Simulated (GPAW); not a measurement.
# Calculated records

**Mo2N(OH)2 MXene monolayer: simulated STM images**

The cell holds 7 atoms: 2 H, 2 O, 2 Mo and 1 N. Its edges and angles: a = 2.793 Å, b = 2.793 Å, c = 21.753 Å, α = 90.0°, β = 90.0°, γ = 120.0°. Vacuum lies along c.

| Item | Value |
| --- | --- |
| method | GPAW, PAW setups; slab in vacuum (and 1 further level or step) |
| program | GPAW 26.7.0 |
| settings of one run | mode pw, cutoff 500 eV, PBE, k mesh (12, 12), fermi-dirac smearing, smearing width 0.05 eV, nbands 160, dipole on, probe 4.8 Å, height 3 Å, vac 7 Å, STM (-1, 1) V |
| cost | 2 runs, 15 min in all on 1 thread of Intel Xeon 6975P-C (Granite Rapids), shared host (the runs of this entry) |
| notes | This run has no spin polarisation, although Mo can carry a moment. The cell holds an odd number of electrons, so without spin polarisation it must come out metallic and without a moment, whatever its true state. The layer’s cell and atoms come from the relaxation; spin-orbit coupling and temperature are left out. |
| work function, upper and lower face | 2.409 and 2.427 eV |
| dipole along the normal | 7.7e-4 e Å |
| corrugation at -1 V | 0.0293 Å |
| corrugation at 1 V | 0.0331 Å |

In GPAW's constant-current maps the tip height varies by under 0.05 Å at every bias shown (0.033 Å at most), which is near the numerical ripple of the maps: an s-wave tip would see an almost flat surface. Negative sample bias images filled states, positive bias empty ones. The images are of Tersoff-Hamann type: an s-wave tip, no tip-sample forces, heights closer than in a microscope.

[Hosts, paths, dates, database ids (printed as entryN), source tags and the programs' standing remarks are cut or masked in the printed files.]
